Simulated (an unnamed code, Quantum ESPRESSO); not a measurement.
**CsH (invented, zincblende type): band edges in two programs**

How far can the band-edge numbers of CsH (invented, zincblende type) be trusted? Compute them twice, with different programs.

Calculated with Quantum ESPRESSO 7.5 and the unnamed code; DFT PBE, scalar-relativistic, plane waves, GBRV ultrasoft pseudopotentials, in the first sound run; inputs show where later runs differ.

## 1. Starting point

The structure is cubic, space group F-43m (No. 216). Conventional cell: a = 6.995 Å, b = 6.995 Å, c = 6.995 Å, α = 90.00°, β = 90.00°, γ = 90.00°. Nearest to Cs lie 4 H at 3.03 Å. H has 4 Cs at 3.03 Å nearest. Farther neighbours are not listed.

Coordinates:

```cif
data_structure
_symmetry_space_group_name_H-M 'P 1'
_symmetry_Int_Tables_number 1
_cell_length_a 4.9461
_cell_length_b 4.9461
_cell_length_c 4.9461
_cell_angle_alpha 60.000
_cell_angle_beta 60.000
_cell_angle_gamma 60.000
_cell_volume 85.56
loop_
_atom_site_label
_atom_site_type_symbol
_atom_site_fract_x
_atom_site_fract_y
_atom_site_fract_z
_atom_site_occupancy
Cs1 Cs 0.00000 0.00000 0.00000 1
H2 H 0.25000 0.25000 0.25000 1
```

## 2. Ground state, Quantum ESPRESSO

The self-consistent density of the unstrained cell, on which its band runs build.

Contents of scf.in:

```
&control
   calculation = 'scf'
   prefix = 'x'
   outdir = './tmp'
   pseudo_dir = './pseudo'
   tprnfor = .true.
   tstress = .true.
/
&system
   ibrav = 0
   nat = 2
   ntyp = 2
   ecutwfc = 40.0
   ecutrho = 240.0
   occupations = 'fixed'
   nbnd = 7
/
&electrons
   conv_thr = 1.0d-12
   mixing_beta = 0.7
   electron_maxstep = 100
/
ATOMIC_SPECIES
 Cs    132.9055  Cs.upf
 H       1.0080  H.upf
CELL_PARAMETERS angstrom
     0.000000000    3.497397160    3.497397160
     3.497397160    0.000000000    3.497397160
     3.497397160    3.497397160    0.000000000
ATOMIC_POSITIONS crystal
 Cs     0.000000000   0.000000000   0.000000000
 H      0.250000000   0.250000000   0.250000000
K_POINTS automatic
 6 6 6 0 0 0
```

Launch:

```
OMP_NUM_THREADS=1 mpirun -n 4 pw.x -nk 4 -in scf.in > scf.out
```

The program printed:

```text
Program PWSCF v.7.5

     This program is part of the open-source Quantum ESPRESSO suite
     for quantum simulation of materials; please cite
         "P. Giannozzi et al., J. Phys.:Condens. Matter 21 395502 (2009);
         "P. Giannozzi et al., J. Phys.:Condens. Matter 29 465901 (2017);
         "P. Giannozzi et al., J. Chem. Phys. 152 154105 (2020);
     in publications or presentations arising from this work. More details at

     Message from routine setup:
     using ibrav=0 with symmetry is DISCOURAGED, use correct ibrav instead

     G-vector sticks info
     --------------------
     sticks:   dense  smooth     PW     G-vecs:    dense   smooth      PW
     Sum        1429     955    295                36085    19795    3215

     Using Slab Decomposition

     bravais-lattice index     =            0
     lattice parameter (alat)  =       9.3467  a.u.
     unit-cell volume          =     577.3796 (a.u.)^3
     number of atoms/cell      =            2
     number of atomic types    =            2
     number of electrons       =        10.00
     number of Kohn-Sham states=            7
     kinetic-energy cutoff     =      40.0000  Ry
     charge density cutoff     =     240.0000  Ry
     scf convergence threshold =      1.0E-12
     mixing beta               =       0.7000
     number of iterations used =            8  plain     mixing
     Exchange-correlation=  SLA  PW   PBX  PBC
                           (   1   4   3   4   0   0   0)

     celldm(1)=   9.346711  celldm(2)=   0.000000  celldm(3)=   0.000000
     celldm(4)=   0.000000  celldm(5)=   0.000000  celldm(6)=   0.000000

     crystal axes: (cart. coord. in units of alat)
               a(1) = (   0.000000   0.707107   0.707107 )
               a(2) = (   0.707107   0.000000   0.707107 )
               a(3) = (   0.707107   0.707107   0.000000 )

     reciprocal axes: (cart. coord. in units 2 pi/alat)
               b(1) = ( -0.707107  0.707107  0.707107 )
               b(2) = (  0.707107 -0.707107  0.707107 )
               b(3) = (  0.707107  0.707107 -0.707107 )

     PseudoPot. # 1 for Cs read from file:
     ./pseudo/Cs.upf
     Pseudo is Ultrasoft + core correction, Zval =  9.0
     Using radial grid of  905 points,  6 beta functions with:
                l(1) =   0
                l(2) =   0
                l(3) =   1
                l(4) =   1
                l(5) =   2
                l(6) =   2
     Q(r) pseudized with  6 coefficients,  rinner =    1.500   1.500   1.500
                                                       1.500   1.500

     PseudoPot. # 2 for H  read from file:
     ./pseudo/H.upf
     Pseudo is Ultrasoft, Zval =  1.0
     Using radial grid of  615 points,  2 beta functions with:
                l(1) =   0
                l(2) =   0
     Q(r) pseudized with  8 coefficients,  rinner =    0.700

     atomic species   valence    mass     pseudopotential
     Cs                9.00   132.90550     Cs( 1.00)
     H                 1.00     1.00800     H ( 1.00)

     24 Sym. Ops. (no inversion) found

   Cartesian axes

     site n.     atom                  positions (alat units)
         1        Cs     tau(   1) = (   0.0000000   0.0000000   0.0000000  )
         2        H      tau(   2) = (   0.3535534   0.3535534   0.3535534  )

     number of k points=    16
                       cart. coord. in units 2pi/alat
        k(    1) = (   0.0000000   0.0000000   0.0000000), wk =   0.0092593
        k(    2) = (   0.1178511   0.1178511  -0.1178511), wk =   0.0740741
        k(    3) = (   0.2357023   0.2357023  -0.2357023), wk =   0.0740741
        k(    4) = (  -0.3535534  -0.3535534   0.3535534), wk =   0.0370370
        k(    5) = (   0.2357023   0.0000000  -0.0000000), wk =   0.0555556
        k(    6) = (   0.3535534   0.1178511  -0.1178511), wk =   0.2222222
        k(    7) = (  -0.2357023  -0.4714045   0.4714045), wk =   0.2222222
        k(    8) = (  -0.1178511  -0.3535534   0.3535534), wk =   0.2222222
        k(    9) = (   0.0000000  -0.2357023   0.2357023), wk =   0.1111111
        k(   10) = (   0.4714045   0.0000000  -0.0000000), wk =   0.0555556
        k(   11) = (  -0.1178511  -0.5892557   0.5892557), wk =   0.2222222
        k(   12) = (  -0.0000000  -0.4714045   0.4714045), wk =   0.1111111
        k(   13) = (  -0.7071068   0.0000000   0.0000000), wk =   0.0277778
        k(   14) = (  -0.2357023  -0.4714045   0.7071068), wk =   0.2222222
        k(   15) = (  -0.1178511  -0.3535534   0.5892557), wk =   0.2222222
        k(   16) = (  -0.7071068   0.2357023   0.0000000), wk =   0.1111111

     Dense  grid:    36085 G-vectors     FFT dimensions: (  48,  48,  48)

     Smooth grid:    19795 G-vectors     FFT dimensions: (  40,  40,  40)

     Initial potential from superposition of free atoms

     starting charge       9.9606, renormalised to      10.0000
     Starting wfcs are   14 randomized atomic wfcs

     per-process dynamical memory:    28.4 Mb

     Self-consistent Calculation

     iteration #  1     ecut=    40.00 Ry     beta= 0.70
     Davidson diagonalization with overlap
     ethr =  1.00E-02,  avg # of iterations =  2.0

     total energy              =     -64.19188033 Ry
     estimated scf accuracy    <       0.21655232 Ry

     iteration #  2     ecut=    40.00 Ry     beta= 0.70
     Davidson diagonalization with overlap
     ethr =  2.17E-03,  avg # of iterations =  2.6

     total energy              =     -64.24380213 Ry
     estimated scf accuracy    <       0.01951757 Ry

     iteration #  3     ecut=    40.00 Ry     beta= 0.70
     Davidson diagonalization with overlap
     ethr =  1.95E-04,  avg # of iterations =  2.1

     total energy              =     -64.24751653 Ry
     estimated scf accuracy    <       0.00056049 Ry

     iteration #  4     ecut=    40.00 Ry     beta= 0.70
     Davidson diagonalization with overlap
     ethr =  5.60E-06,  avg # of iterations =  5.6

     total energy              =     -64.24763061 Ry
     estimated scf accuracy    <       0.00002827 Ry

     iteration #  5     ecut=    40.00 Ry     beta= 0.70
     Davidson diagonalization with overlap
     ethr =  2.83E-07,  avg # of iterations =  4.6

     total energy              =     -64.24764407 Ry
     estimated scf accuracy    <       0.00000115 Ry

     iteration #  6     ecut=    40.00 Ry     beta= 0.70
     Davidson diagonalization with overlap
     ethr =  1.15E-08,  avg # of iterations =  2.8

     total energy              =     -64.24764453 Ry
     estimated scf accuracy    <       0.00000002 Ry

     iteration #  7     ecut=    40.00 Ry     beta= 0.70
     Davidson diagonalization with overlap
     ethr =  2.09E-10,  avg # of iterations =  4.8

     total energy              =     -64.24764456 Ry
     estimated scf accuracy    <          7.7E-09 Ry

     iteration #  8     ecut=    40.00 Ry     beta= 0.70
     Davidson diagonalization with overlap
     ethr =  7.73E-11,  avg # of iterations =  2.7

     total energy              =     -64.24764456 Ry
     estimated scf accuracy    <          4.2E-10 Ry

     iteration #  9     ecut=    40.00 Ry     beta= 0.70
     Davidson diagonalization with overlap
     ethr =  4.21E-12,  avg # of iterations =  4.0

     total energy              =     -64.24764456 Ry
     estimated scf accuracy    <          9.3E-11 Ry

     iteration # 10     ecut=    40.00 Ry     beta= 0.70
     Davidson diagonalization with overlap
     ethr =  9.31E-13,  avg # of iterations =  2.4

     total energy              =     -64.24764456 Ry
     estimated scf accuracy    <          1.1E-11 Ry

     iteration # 11     ecut=    40.00 Ry     beta= 0.70
     Davidson diagonalization with overlap
     ethr =  1.12E-13,  avg # of iterations =  2.5

     End of self-consistent calculation

          k = 0.0000 0.0000 0.0000 (  2445 PWs)   bands (ev):

   -19.7003  -6.3744  -6.3744  -6.3744   0.3698   5.5807   6.5067

          k = 0.1179 0.1179-0.1179 (  2487 PWs)   bands (ev):

   -19.6940  -6.4794  -6.3864  -6.3864   0.6025   4.9637   6.6528

          k = 0.2357 0.2357-0.2357 (  2473 PWs)   bands (ev):

   -19.6813  -6.6747  -6.4100  -6.4100   0.9952   4.8103   6.5823

          k =-0.3536-0.3536 0.3536 (  2488 PWs)   bands (ev):

   -19.6749  -6.7662  -6.4217  -6.4217   1.1383   5.0597   6.4439

          k = 0.2357 0.0000-0.0000 (  2473 PWs)   bands (ev):

   -19.6919  -6.4804  -6.4069  -6.4069   0.6812   4.7994   6.7982

          k = 0.3536 0.1179-0.1179 (  2487 PWs)   bands (ev):

   -19.6813  -6.6229  -6.4391  -6.4347   1.0231   4.6245   6.2392

          k =-0.2357-0.4714 0.4714 (  2472 PWs)   bands (ev):

   -19.6728  -6.7282  -6.4824  -6.4421   1.2341   5.0028   5.8138

          k =-0.1179-0.3536 0.3536 (  2461 PWs)   bands (ev):

   -19.6750  -6.6986  -6.4946  -6.4220   1.1883   4.9629   5.8730

          k = 0.0000-0.2357 0.2357 (  2485 PWs)   bands (ev):

   -19.6855  -6.5760  -6.4475  -6.3940   0.8916   4.7313   6.3922

          k = 0.4714 0.0000-0.0000 (  2465 PWs)   bands (ev):

   -19.6750  -6.6701  -6.4707  -6.4707   1.2068   4.3804   5.9235

          k =-0.1179-0.5893 0.5893 (  2458 PWs)   bands (ev):

   -19.6687  -6.7148  -6.5306  -6.4823   1.3605   4.5569   5.7044

          k =-0.0000-0.4714 0.4714 (  2460 PWs)   bands (ev):

   -19.6686  -6.6626  -6.6121  -6.4582   1.3686   5.0891   5.4560

          k =-0.7071 0.0000 0.0000 (  2466 PWs)   bands (ev):

   -19.6666  -6.7556  -6.5021  -6.5021   1.3902   4.3019   5.7610

          k =-0.2357-0.4714 0.7071 (  2461 PWs)   bands (ev):

   -19.6729  -6.6745  -6.5263  -6.4537   1.2654   4.7649   5.7041

          k =-0.1179-0.3536 0.5893 (  2470 PWs)   bands (ev):

   -19.6687  -6.6841  -6.5755  -6.4735   1.3693   5.1182   5.4624

          k =-0.7071 0.2357 0.0000 (  2450 PWs)   bands (ev):

   -19.6666  -6.6990  -6.5638  -6.5060   1.4185   4.7345   5.7054

     highest occupied, lowest unoccupied level (ev):     1.4185    4.3019

!    total energy              =     -64.24764456 Ry
     estimated scf accuracy    <          5.7E-15 Ry

     The total energy is the sum of the following terms:
     one-electron contribution =     -12.32242119 Ry
     hartree contribution      =       8.54255274 Ry
     xc contribution           =     -30.93333179 Ry
     ewald contribution        =     -29.53444433 Ry

     convergence has been achieved in  11 iterations

     Forces acting on atoms (cartesian axes, Ry/au):

     atom    1 type  1   force =    -0.00000000   -0.00000000   -0.00000000
     atom    2 type  2   force =    -0.00000000    0.00000000    0.00000000

     Total force =     0.000000     Total SCF correction =     0.000000

     Computing stress (Cartesian axis) and pressure

          total   stress  (Ry/bohr**3)                   (kbar)     P=       -0.00
  -0.00000002   0.00000000   0.00000000           -0.00        0.00        0.00
   0.00000000  -0.00000002   0.00000000            0.00       -0.00        0.00
   0.00000000   0.00000000  -0.00000002            0.00        0.00       -0.00

     Writing all to output data dir ./tmp/x.save/ :
     XML data file, charge density, pseudopotentials, collected wavefunctions

   JOB DONE.
```

The job ended after 3.8 s (4 MPI ranks of Arm Neoverse V1, shared host; peak memory 0.09 GiB; 15 s of CPU time).

Numbers from this step:

```yaml
free_energy: -874.1337 eV
energy_per_atom: -437.0669 eV
volume_per_atom: 42.78 Å³
pressure: 0 GPa
gap_on_the_ground_state_mesh: 2.883 eV
```

At this level the gap is 2.88 eV on the k-mesh of the self-consistent run, which can miss the band edges.

(Continued in part 2 of 4.)

[Launcher and loader lines and one remark on files are left out of these logs.]

[Logs are printed without paths, hosts, clocks, repeated set-up lines and the standing remarks that a program may print on its own settings, such as how far it seeks lower states.]

[Hosts, paths, dates, database ids (printed as entryN), source tags and the programs' standing remarks are cut or masked in the printed files.]
